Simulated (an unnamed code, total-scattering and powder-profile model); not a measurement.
# What does this PDF say?

The sample is crystalline SrMn4. G(r) = 4πr[ρ(r) − ρ₀] is calculated in real space: each pair gives a Gaussian of variance (Ui + Uj)(1 − δ₂/r² + Qbroad²r²) and weight bi bj/⟨b⟩², damped by exp(−(Qdamp r)²/2) and cut at Qmax. Settings: X-ray weights (bi = Z), Uiso Sr 0.0078, Mn 0.0074 Å², Qmax 24 Å⁻¹, Qdamp 0.04 Å⁻¹, Qbroad 0.02 Å⁻¹, δ₂ 0 Å², r up to 10.0 Å.

r in Å, G in Å⁻²: 0.90 -0.7, 1.00 -0.8, 1.10 -0.9, 1.20 -1.0, 1.30 -1.1, 1.40 -1.1, 1.50 -1.2, 1.60 -1.3, 1.70 -1.4, 1.80 -1.5, 1.90 -1.5, 2.00 -1.1, 2.10 0.2, 2.20 1.8, 2.30 1.6, 2.40 -0.3, 2.50 -1.5, 2.60 -1.5, 2.70 -0.7, 2.80 -0.2, 2.90 0.1, 3.00 2.0, 3.10 4.9, 3.20 4.7, 3.30 1.5, 3.40 -0.6, 3.50 -0.7, 3.60 -0.9, 3.70 -1.4, 3.80 -0.9, 3.90 0.2, 4.00 -0.3, 4.10 -1.9, 4.20 -2.3, 4.30 -1.2, 4.40 0.6, 4.50 1.3, 4.60 -0.1, 4.70 -1.8, 4.80 -2.0, 4.90 -0.5, 5.00 1.4, 5.10 1.5, 5.20 0.0, 5.30 -0.9, 5.40 -1.1, 5.50 -0.5, 5.60 1.1, 5.70 2.2, 5.80 2.0, 5.90 0.8, 6.00 -0.8, 6.10 -1.3, 6.20 0.6, 6.30 4.1, 6.40 5.2, 6.50 2.9, 6.60 -0.2, 6.70 -2.7, 6.80 -4.4, 6.90 -4.6, 7.00 -3.5, 7.10 -2.3, 7.20 -2.2, 7.30 -2.0, 7.40 0.4, 7.50 2.5, 7.60 1.2, 7.70 -0.9, 7.80 -0.1, 7.90 2.4, 8.00 3.5, 8.10 2.2, 8.20 0.1, 8.30 -0.2, 8.40 1.5, 8.50 2.7, 8.60 2.4, 8.70 1.3, 8.80 -0.3, 8.90 -1.5, 9.00 -1.9, 9.10 -2.2, 9.20 -2.6, 9.30 -2.2, 9.40 -1.8, 9.50 -1.9, 9.60 -2.4, 9.70 -2.5, 9.80 -1.4, 9.90 0.9, 10.00 3.9

**Question.** Assign the peaks at low r and give the coordination.

| maximum (Å) | G (Å⁻²) | heaviest pairs near it |
| --- | --- | --- |
| 2.24 | 2.0 | Mn–Mn 2.243 Å, 4 per Mn on average |
| 3.15 | 5.4 | Sr–Mn 3.118 to 3.178 Å, 16 per Sr on average |
| 3.93 | 0.2 | Mn–Mn 3.929 Å, 4 per Mn on average; Sr–Sr 3.929 Å, 4 per Sr on average |

Weights bi bj/⟨b⟩² an atom pair: Sr–Sr 1.90, Sr–Mn 1.25, Mn–Mn 0.82.

Further pairs under 3.3 Å, not among the heaviest above: Mn–Mn 2.778 Å, 2 per Mn; Mn–Mn 2.831 Å, 0.5 per Mn.

Below the shortest distance G follows −4πρ₀r with ρ₀ = 0.0648 Å⁻³, a slope of -0.815 Å⁻³. The cut at Qmax adds ripples of period 2π/Qmax = 0.26 Å.

The structure:

Space group I4/mmm (no. 139), a = 3.9294 Å, c = 9.9893 Å.

```csv
site,atom,x,y,z
2a,Sr,0,0,0
4d,Mn,1/2,0,1/4
4e,Mn,1/2,1/2,0.1417
```

A made-up structure: cell and coordinates come from a PBEsol relaxation of a made-up starting structure.

Measured cost: 2.2 min on 4 threads of Arm Neoverse V2, shared host (unnamed code, cell relaxation, PBEsol, spin-polarised, SrMn4, 5 atoms, k-mesh 9×9×9, cutoff 420 eV).

[Logs are printed without paths, hosts, clocks, repeated set-up lines and the standing remarks that a program may print on its own settings, such as how far it seeks lower states.]

[A formula made up here can match a known compound.]
